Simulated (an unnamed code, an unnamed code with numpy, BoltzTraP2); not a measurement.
# Band extrema and thermoelectric coefficients of PbO (invented, zincblende type), part 2 of 3

Wanted: the gap, valleys, effective masses and constant-relaxation-time transport of PbO (invented, zincblende type).

unnamed code; DFT PBE, scalar-relativistic, plane waves, PAW.

So far, gap on the ground-state mesh (eV): step 3 (rough relaxation) 0.520; step 5 (tighter thresholds) 0.521. The relaxed cell has a = 5.664 Å (conventional setting).

## Step 6: Bands over the whole zone

Transport needs the bands over the whole zone. They are solved at fixed density on 20×20×20 points, with empty bands.

Input file input.yaml:

```yaml
crystal:
  lattice:
    - [0.0, 2.8319046313, 2.8319046313]
    - [2.8319046313, 0.0, 2.8319046313]
    - [2.8319046313, 2.8319046313, 0.0]
  atoms:
    - { symbol: Pb, position: [0.0, 0.0, 0.0] }
    - { symbol: O, position: [0.75, 0.75, 0.75] }
kpoints:
  mp_grid: { grid: [12, 12, 12] }
  band_path:
    path:
      - [[0.0, 0.0, 0.0], [-0.5, -0.5, 0.0], [-0.375, -0.375, 0.25]]
      - [[-0.375, 0.0, 0.375], [0.0, 0.0, 0.0], [0.0, 0.0, 0.5], [-0.5, -0.25, 0.25], [-0.5, -0.5, 0.0]]
    npoints: 8
hamiltonian:
  xc: pbe
scf:
  occupations: { method: gaussian, width: 0.01 }
  n_extra_bands: 8
output:
  eigenvalues: true
  boltztrap: { nscf_kmesh: [20, 20, 20] }
checkpoint:
  read: start.run
  write: ck
  compress: false
  write_wavefunctions: false
  write_every: 100000
```

Started as:

```console
dft run input.yaml --threads 2 --pin off --max-ram 5120MiB --backend cpu --events-out ev --progress --plain --runs-dir out
```

Numbers of over 12 decimals in the logs are rounded to 6 here.

The program printed:

```text
Warning: checkpoint.read: basis.xc_grid differs: saved 2, current 1 (points along each axis for each point of the dense box; where the key is left out runs that use forces, runs that use the stress, dielectric runs by a finite field, finite-displacement phonons, runs of phonons.displacement_patterns under a GGA or a meta-GGA, phonons by method: dfpt, dielectric runs by the response, runs on support functions, runs on [...]
[...]
Crystal: 2 atoms, lattice volume = 45.422 Å³
Basis set: ecut = 420 eV, 893 PW (Γ)
Bands: 18, of which v1, the nominal top of the filled ones, is band 10 counted from 1 (9 counted from 0)
Symmetry: 24 space group operations
[...]
k-points: 72 of 1728 (time reversal used)
[...]
SCF iter   2: F=-12473.162474 eV  HF=-12473.162474 eV  |F-HF|=8.19e-11  |Δ(HF+E_count)|=   2.69e-9  Δρ=7.36e-7  dr2=1.72e-10  ethr=1.00e-12  ⟨swp⟩=5.9  Hψ=4971  notcnv=0
SCF 1 converged in 2 iterations: F = -12473.162474 eV  dr2 = 1.72e-10
[...]
NSCF: frozen V_eff on 50 k-points
[...]
SCF converged after 2 iterations
Free energy (F): -12473.162474 eV
[...]
Internal energy: -12473.162474 eV  (E = F + TS)
E sigma→0 (E₀):  -12473.162474 eV
Fermi energy:    7.553781 eV
[...]
--- Band table (eV; the first three rows and the last of 72) ---
  k-point 0: bands = [... 6 lower, 0.4761, 5.1694, 5.1694, 5.1694, 12.4735, 12.4735, 12.4735, 15.2792, ... 4 higher]
  k-point 1: bands = [... 6 lower, 0.4240, 5.1371, 5.1371, 5.1934, 11.8926, 12.5050, 12.5050, 15.9391, ... 4 higher]
  k-point 2: bands = [... 6 lower, 0.2766, 5.0509, 5.0509, 5.2427, 10.9718, 12.5778, 12.5778, 16.6717, ... 4 higher]
  k-point 71: bands = [... 6 lower, -0.3718, 3.6459, 3.7077, 7.2932, 9.7603, 10.5294, 12.4419, 15.9339, ... 4 higher]
```

Elapsed: 9.6 s, on 2 threads of Arm Neoverse V2, shared host; peak memory 0.34 GiB; 19 s of CPU time.

The electronic bands at the labelled points (eV, zero at the Fermi level of the run; v1 is the highest filled band, c1 the lowest empty one):

| point | v3 | v2 | v1 | c1 | c2 | c3 |
| --- | --- | --- | --- | --- | --- | --- |
| Γ | -2.38 | -2.38 | -2.38 | 4.92 | 4.92 | 4.92 |
| halfway | -3.00 | -3.00 | -1.50 | 1.99 | 5.14 | 5.14 |
| X | -3.57 | -3.57 | -0.44 | 0.26 | 5.49 | 5.49 |
| halfway | -3.80 | -3.51 | -0.42 | 0.62 | 4.81 | 5.46 |
| U | -4.13 | -3.33 | -0.51 | 1.48 | 3.81 | 5.40 |
| jump to K | -4.13 | -3.33 | -0.51 | 1.48 | 3.81 | 5.40 |
| halfway | -3.31 | -2.63 | -1.70 | 2.56 | 4.22 | 5.25 |
| Γ | -2.38 | -2.38 | -2.38 | 4.92 | 4.92 | 4.92 |
| halfway | -2.62 | -2.62 | -2.29 | 2.72 | 5.09 | 5.09 |
| L | -2.83 | -2.83 | -2.40 | 2.18 | 5.12 | 5.12 |
| halfway | -3.92 | -3.14 | -1.00 | 2.29 | 3.50 | 5.19 |
| W | -3.91 | -3.85 | -0.26 | 2.21 | 2.98 | 4.89 |
| halfway | -3.75 | -3.71 | -0.35 | 0.94 | 4.48 | 5.07 |
| X | -3.57 | -3.57 | -0.44 | 0.26 | 5.49 | 5.49 |

The electronic bands as a text plot (rows in eV, shown from -4.2 to 4.9 only):

```
    4.7 |              ++        ++++   +                 +   +
    4.3 | +                     +    +              +        +
    3.9 |                ++              ++          +
    3.6 |  ++                 ++   ++                 +     +
    3.2 |                  +++             +           ++  +
    2.8 |    +                   ++         +            ++
    2.4 |                   +++++            +++     ++++
    2.1 |     ++           +                    +++++    +++
    1.7 |                                                   +
    1.3 |       ++       ++
    0.9 |         +     +                                    +
    0.5 |          ++ ++                                      ++
    0.2 |            +                                          +
   -0.2 |                                                ******
   -0.6 |          *********                           **      **
   -1.0 |       ***         **                        *
   -1.4 |     **              **                     *
   -1.7 |    *                  *                   *
   -2.1 |  **                    ****       *     **
   -2.5 |****                   ******************
   -2.9 |    ***            **** **          *********
   -3.2 |       ***      ***    *                 *** **
   -3.6 |          ******     **                     *  **  *****
   -4.0 |               ******                        *******
         Γ           X  U|K            Γ         L        W     X
```

On this path the gap is indirect, 0.52 eV, with the valence top at W and the conduction bottom at X. The least direct gap is 0.70 eV.

## Step 7: Effective masses

The curvature is taken from levels at small steps around each extremum, in 13 directions and at two step lengths.

input.yaml, the sections that differ from step 6:

```yaml
kpoints:
  mp_grid: { grid: [12, 12, 12] }
output:
  eigenvalues: true
  eigenstates:
    kpoints:
      - [0.0, -0.5, -0.5]
      - [0.0, -0.496394307, -0.496394307]
      - [0.003605693, -0.5, -0.496394307]
      - [0.003605693, -0.496394307, -0.5]
      - [0.00254961, -0.49745039, -0.49490078]
      - [-0.00254961, -0.49745039, -0.5]
      - [0.00254961, -0.49490078, -0.49745039]
      - [-0.00254961, -0.5, -0.49745039]
      [... 98 more points cut here ...]
# crystal, hamiltonian, scf, checkpoint: as in step 6
```

The program printed:

```text
[...]
Crystal: 2 atoms, lattice volume = 45.422 Å³
Basis set: ecut = 420 eV, 893 PW (Γ)
Bands: 18, of which v1, the nominal top of the filled ones, is band 10 counted from 1 (9 counted from 0)
Symmetry: 24 space group operations
[...]
k-points: 72 of 1728 (time reversal used)
[...]
SCF iter   2: F=-12473.162474 eV  HF=-12473.162474 eV  |F-HF|=8.19e-11  |Δ(HF+E_count)|=   2.69e-9  Δρ=7.36e-7  dr2=1.72e-10  ethr=1.00e-12  ⟨swp⟩=5.9  Hψ=4971  notcnv=0
SCF 1 converged in 2 iterations: F = -12473.162474 eV  dr2 = 1.72e-10
[...]
SCF converged after 2 iterations
Free energy (F): -12473.162474 eV
[...]
Internal energy: -12473.162474 eV  (E = F + TS)
E sigma→0 (E₀):  -12473.162474 eV
Fermi energy:    7.553781 eV
[...]
--- Band table (eV; the first three rows and the last of 72) ---
  k-point 0: bands = [... 6 lower, 0.4761, 5.1694, 5.1694, 5.1694, 12.4735, 12.4735, 12.4735, 15.2792, ... 4 higher]
  k-point 1: bands = [... 6 lower, 0.4240, 5.1371, 5.1371, 5.1934, 11.8926, 12.5050, 12.5050, 15.9391, ... 4 higher]
  k-point 2: bands = [... 6 lower, 0.2766, 5.0509, 5.0509, 5.2427, 10.9718, 12.5778, 12.5778, 16.6717, ... 4 higher]
  k-point 71: bands = [... 6 lower, -0.3718, 3.6459, 3.7077, 7.2932, 9.7603, 10.5294, 12.4419, 15.9339, ... 4 higher]
```

Elapsed: 6 s, on 2 threads; peak memory 0.34 GiB; 12 s of CPU time.

This step gave:

```yaml
gap: 0.5211 eV
least_direct_gap_at_the_extrema: 0.7011 eV
```

Principal masses from central differences at 0.008 and 0.03 1/Å; none where several bands meet, where no mass tensor could be fitted or where the gap at the point is too small for a parabola. Band extrema:

| band | point | k1 | k2 | k3 | valleys in the zone | degeneracy | E - E_VBM (eV) | direct gap there (eV) | m1 (m_e) | m2 (m_e) | m3 (m_e) | DOS mass of one valley (m_e) | conductivity mass (m_e) | non-parabolicity (1/eV) |
| --- | --- | --- | --- | --- | --- | --- | --- | --- | --- | --- | --- | --- | --- | --- |
| conduction | X | 0 | -0.5 | -0.5 | 3 | 1 | 0.5211 | 0.7011 | 0.387 | 0.391 | 0.391 | 0.39 | 0.39 | - |
| valence | W | 0.25 | -0.5 | -0.25 | 6 | 1 | 0 | 2.467 | 0.73 | 0.73 | 3 | 1.17 | 0.977 | - |

Cartesian directions of the cell. Directional masses, by row:

| band | point | branch from the edge | offset from the edge (eV) | m along 100 (m_e) | m along 010 (m_e) | m along 001 (m_e) | m along 110 (m_e) | m along 101 (m_e) | m along 011 (m_e) | m along 111 (m_e) |
| --- | --- | --- | --- | --- | --- | --- | --- | --- | --- | --- |
| conduction | X | 1 | 0 | 0.387 | 0.391 | 0.391 | 0.389 | 0.389 | 0.391 | 0.39 |
| valence | W | 1 | 0 | 0.73 | 2.99 | 0.73 | 1.17 | 0.729 | 1.17 | 0.98 |

The band alignment (eV, zero at the valence-band maximum):

|  | energy (eV) |
| --- | --- |
| conduction X | 0.52 |
| valence W | 0.00 |

The refined gap is 0.521 eV, within a few meV of the value on the ground-state mesh. Spin–orbit coupling is left out, and with these heavy atoms it can move the edges and change the masses.

## Step 8: Boltzmann transport at constant relaxation time

The bands are interpolated by star functions and summed on a fine mesh. With rigid bands and one relaxation time τ, the Seebeck coefficient is free of τ and the conductivities scale with it.

This step: DFT PBE, scalar-relativistic, plane waves, PAW (unnamed code with numpy post-processing).

This step gave:

```yaml
hole_density_of_states_mass_at_300_k: 3.97 m_e, all valleys
electron_density_of_states_mass_at_300_k: 0.826 m_e, all valleys; rough where light
gap_used: 0.5211 eV
```

Rigid bands, constant relaxation time; rows that the mesh does not resolve are left out; x, y and z agree. Transport, by row, the first 40 of 48 rows:

| T (K) | doping (cm^-3, + holes) | mu - E_VBM (eV) | S x (uV/K) | sigma/tau x (1/(Ω m s)) | kappa_e/tau x (W/(m K s)) | S² sigma/tau x (W/(m K² s)) | R_H, B along z (cm³/C) | Lorenz number (1e-8 V²/K²) | conductivity mass (m_e) | minority/majority carriers | mean S with tau ~ 1/DOS (uV/K) |
| --- | --- | --- | --- | --- | --- | --- | --- | --- | --- | --- | --- |
| 300 | -1.00e21 | 0.9212 | -26.9 | 5.90e19 | 4.26e14 | 4.27e10 | -0.00621 | 2.41 | 0.478 | 6.70e-17 | -13.6 |
| 300 | -3.00e20 | 0.708 | -56.2 | 1.94e19 | 1.35e14 | 6.13e10 | -0.0208 | 2.31 | 0.436 | 8.50e-13 | -34.4 |
| 300 | -1.00e20 | 0.608 | -106.6 | 6.75e18 | 4.31e13 | 7.68e10 | -0.0624 | 2.13 | 0.417 | 1.20e-10 | -73.9 |
| 300 | -3.00e19 | 0.5471 | -187 | 2.06e18 | 1.22e13 | 7.22e10 | -0.208 | 1.97 | 0.41 | 4.30e-9 | -145.4 |
| 300 | -1.00e19 | 0.5095 | -273.7 | 6.92e17 | 3.94e12 | 5.19e10 | -0.625 | 1.9 | 0.407 | 5.50e-8 | -227.7 |
| 300 | -3.00e18 | 0.4751 | -374.5 | 2.08e17 | 1.17e12 | 2.92e10 | -2.08 | 1.87 | 0.406 | 6.90e-7 | -326.6 |
| 300 | -1.00e18 | 0.4457 | -468.3 | 6.94e16 | 3.88e11 | 1.52e10 | -6.25 | 1.86 | 0.406 | 6.50e-6 | -419.8 |
| 300 | -1.00e17 | 0.3858 | -665.7 | 6.95e15 | 4.13e10 | 3.08e9 | -62.4 | 1.98 | 0.406 | 6.60e-4 | -617.5 |
| 300 | 1.00e17 | 0.1963 | 866 | 2.77e15 | 2.18e10 | 2.08e9 | 53.8 | 2.63 | 1.02 | 6.60e-4 | 778.8 |
| 300 | 1.00e18 | 0.1368 | 671.2 | 2.76e16 | 1.54e11 | 1.24e10 | 5.43 | 1.86 | 1.02 | 6.60e-6 | 616.1 |
| 300 | 3.00e18 | 0.1083 | 576.7 | 8.28e16 | 4.62e11 | 2.76e10 | 1.81 | 1.86 | 1.02 | 7.30e-7 | 521.9 |
| 300 | 1.00e19 | 0.0768 | 473.3 | 2.76e17 | 1.54e12 | 6.18e10 | 0.543 | 1.86 | 1.02 | 6.50e-8 | 418.6 |
| 300 | 3.00e19 | 0.0476 | 379.5 | 8.27e17 | 4.63e12 | 1.19e11 | 0.181 | 1.87 | 1.02 | 7.00e-9 | 325.2 |
| 300 | 1.00e20 | 0.0134 | 278.8 | 2.74e18 | 1.56e13 | 2.13e11 | 0.0542 | 1.89 | 1.03 | 5.60e-10 | 225.7 |
| 300 | 3.00e20 | -0.0234 | 192.4 | 8.12e18 | 4.76e13 | 3.00e11 | 0.0179 | 1.95 | 1.04 | 4.50e-11 | 141.7 |
| 300 | 1.00e21 | -0.0803 | 112.8 | 2.58e19 | 1.61e14 | 3.27e11 | 0.00525 | 2.08 | 1.09 | 1.50e-12 | 66.5 |
| 600 | -1.00e21 | 0.9151 | -53.3 | 5.85e19 | 8.14e14 | 1.66e11 | -0.00622 | 2.32 | 0.481 | 1.30e-8 | -28.5 |
| 600 | -3.00e20 | 0.6959 | -105.6 | 1.91e19 | 2.44e14 | 2.13e11 | -0.0208 | 2.13 | 0.443 | 2.90e-6 | -70.3 |
| 600 | -1.00e20 | 0.5833 | -177.2 | 6.59e18 | 7.81e13 | 2.07e11 | -0.0624 | 1.98 | 0.428 | 7.80e-5 | -134.2 |
| 600 | -3.00e19 | 0.4996 | -270.6 | 2.01e18 | 2.37e13 | 1.47e11 | -0.208 | 1.97 | 0.422 | 0.0013 | -223.7 |
| 600 | -1.00e19 | 0.4371 | -355.7 | 6.82e17 | 1.09e13 | 8.63e10 | -0.61 | 2.66 | 0.418 | 0.013 | -312.3 |
| 600 | -3.00e18 | 0.3786 | -399.9 | 2.39e17 | 1.24e13 | 3.82e10 | -1.66 | 8.64 | - | 0.12 | -400.4 |
| 600 | -1.00e18 | 0.3446 | -329.2 | 1.39e17 | 1.84e13 | 1.51e10 | -2.46 | 22 | - | 0.44 | -443.4 |
| 600 | -1.00e17 | 0.3255 | -213.7 | 1.11e17 | 2.24e13 | 5.08e9 | -2.52 | 33.5 | - | 0.92 | -457 |
| 600 | 1.00e17 | 0.3211 | -178 | 1.07e17 | 2.32e13 | 3.39e9 | -2.45 | 36 | - | 0.92 | -458 |
| 600 | 1.00e18 | 0.302 | 9.3 | 9.74e16 | 2.53e13 | 8480000 | -1.74 | 43.3 | - | 0.44 | -448.2 |
| 600 | 3.00e18 | 0.2686 | 337.9 | 1.12e17 | 2.21e13 | 1.28e10 | -0.0602 | 32.8 | - | 0.12 | -333 |
| 600 | 1.00e19 | 0.2121 | 517.4 | 2.61e17 | 1.16e13 | 6.98e10 | 0.418 | 7.43 | 1.1 | 0.014 | 158.7 |
| 600 | 3.00e19 | 0.1554 | 465 | 7.48e17 | 1.05e13 | 1.62e11 | 0.169 | 2.34 | 1.13 | 0.0015 | 364.2 |
| 600 | 1.00e20 | 0.0914 | 367.3 | 2.47e18 | 2.53e13 | 3.33e11 | 0.0516 | 1.71 | 1.14 | 1.30e-4 | 311.7 |
| 600 | 3.00e20 | 0.0293 | 275.8 | 7.32e18 | 7.32e13 | 5.57e11 | 0.0171 | 1.67 | 1.16 | 1.40e-5 | 226.6 |
| 600 | 1.00e21 | -0.0503 | 180.4 | 2.34e19 | 2.39e14 | 7.63e11 | 0.00498 | 1.7 | 1.2 | 8.70e-7 | 140 |
| 900 | -1.00e21 | 0.9045 | -78.2 | 5.78e19 | 1.15e15 | 3.54e11 | -0.00623 | 2.22 | 0.487 | 1.00e-5 | -44.4 |
| 900 | -3.00e20 | 0.6744 | -144.9 | 1.87e19 | 3.46e14 | 3.93e11 | -0.0208 | 2.05 | 0.452 | 6.60e-4 | -102.2 |
| 900 | -1.00e20 | 0.5442 | -221 | 6.50e18 | 1.35e14 | 3.17e11 | -0.0613 | 2.3 | 0.438 | 0.011 | -176.5 |
| 900 | -3.00e19 | 0.443 | -274.7 | 2.28e18 | 1.15e14 | 1.72e11 | -0.168 | 5.6 | - | 0.12 | -259.7 |
| 900 | -1.00e19 | 0.3891 | -235.3 | 1.33e18 | 1.59e14 | 7.38e10 | -0.253 | 13.3 | - | 0.44 | -303.8 |
| 900 | -3.00e18 | 0.3664 | -179.1 | 1.11e18 | 1.85e14 | 3.57e10 | -0.266 | 18.4 | - | 0.78 | -317.9 |
| 900 | -1.00e18 | 0.3597 | -156.8 | 1.06e18 | 1.92e14 | 2.62e10 | -0.264 | 20 | - | 0.92 | -321 |
| 900 | -1.00e17 | 0.3568 | -146 | 1.04e18 | 1.95e14 | 2.23e10 | -0.262 | 20.7 | - | 0.99 | -322.2 |

Mean of the diagonal. Seebeck coefficient against p-type doping:

| p-type doping (cm^-3) | 300 K (μV/K) | 600 K (μV/K) | 900 K (μV/K) |
| --- | --- | --- | --- |
| 1.0e17 | 866 | -178 | -144 |
| 1.0e18 | 671 | 9.3 | -132 |
| 3.0e18 | 577 | 338 | -105 |
| 1.0e19 | 473 | 517 | 1 |
| 3.0e19 | 380 | 465 | 243 |
| 1.0e20 | 279 | 367 | 373 |
| 3.0e20 | 192 | 276 | 315 |
| 1.0e21 | 113 | 180 | 218 |

The density of states by energy, zero at the valence-band maximum; read off at these points:

energy (eV), density of states (states/eV/cell) and a bar:
```
    -1.50       0.83 ##############
    -1.40       0.87 ###############
    -1.30       0.86 ###############
    -1.20       0.85 ###############
    -1.10       0.94 ################
    -1.00       1.00 #################
    -0.90       1.01 #################
    -0.80       1.05 ##################
    -0.70       1.17 ####################
    -0.60       1.19 ####################
    -0.50       1.19 ####################
    -0.42       1.33 #######################
    -0.40       1.19 ####################
    -0.30       1.34 #######################
    -0.20       1.54 ##########################
    -0.18       1.75 ##############################
    -0.10       0.87 ###############
     0.00       0.08 #
     0.10       0.00 
     0.20       0.00 
     0.30       0.00 
     0.40       0.00 
     0.50       0.00 
     0.60       0.07 #
     0.70       0.10 ##
     0.80       0.14 ##
     0.90       0.21 ####
     1.00       0.21 ####
     1.10       0.25 ####
     1.20       0.29 #####
     1.30       0.31 #####
     1.40       0.35 ######
     1.50       0.43 #######
     1.60       0.46 ########
     1.70       0.48 ########
     1.80       0.54 #########
     1.90       0.63 ###########
     2.00       0.73 ############
```

The hot, lightly doped rows show conduction by both carriers. Its onset is set by the gap, which a semilocal level does not get right.

Settings: bands on 20×20×20 points, 1607 star functions (5 a point), sums on 120×120×120; no shift of the gap.

The thermal density-of-states mass of electrons, 0.83 mₑ, agrees with 0.81 mₑ from the curvature and the valley count.

(Part 2 of 3 ends here.)

[Launcher and loader lines and one remark on files are left out of these logs.]

[Logs are printed without paths, hosts, clocks, repeated set-up lines and the standing remarks that a program may print on its own settings, such as how far it seeks lower states.]

[Hosts, paths, dates, database ids (printed as entryN), source tags and the programs' standing remarks are cut or masked in the printed files.]
